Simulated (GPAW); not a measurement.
# Calculated records

```json
{"subject": "STM contrast on 1T-SiSTe monolayer", "lattice_ang": [[3.5322, -0.0, 0.0], [-1.7661, 3.059, 0.0], [0.0, 0.0, 16.9988]], "atoms": [["Te", 0.6667, 0.3333, 0.4118], ["Si", 1.0, 1.0, 0.5142], ["S", 0.3333, 0.6667, 0.5882]], "method": "GPAW, PAW setups; slab in vacuum (and 1 further level or step)", "program": "GPAW 26.7.0", "settings_of_one_run": "mode pw, cutoff 400 eV, PBE, k mesh (9, 9), fermi-dirac smearing, smearing width 0.05 eV, nbands 200, dipole on, probe 4.8 Å, height 4 Å, vac 7 Å, STM (-0.5, 0.5) V", "cost": "3 runs, 8.6 min in all on 1 thread of Intel Xeon Platinum 8175M at 2.50GHz (Skylake/Cascade Lake), shared host (the runs of this entry)", "notes": "The images are of Tersoff-Hamann type: an s-wave tip, no tip-sample forces, heights closer than in a microscope. The relaxation of atoms and cell ran in a fully periodic cell without the dipole layer, so the atoms of this polar layer felt a small spurious field. The layer’s cell and atoms come from the relaxation; spin-orbit coupling and temperature are left out.", "results": {"work_function_upper_and_lower_face": "5.080 and 4.375 eV", "dipole_along_the_normal": "-0.0424 e Å", "corrugation_at_minus_0p5_v": "0.0372 Å as printed, 0.011 Å or less without short-wave noise", "corrugation_at_0p5_v": "0.436 Å"}}
```

[Logs are printed without paths, hosts, clocks, repeated set-up lines and the standing remarks that a program may print on its own settings, such as how far it seeks lower states.]

[Hosts, paths, dates, database ids (printed as entryN), source tags and the programs' standing remarks are cut or masked in the printed files.]
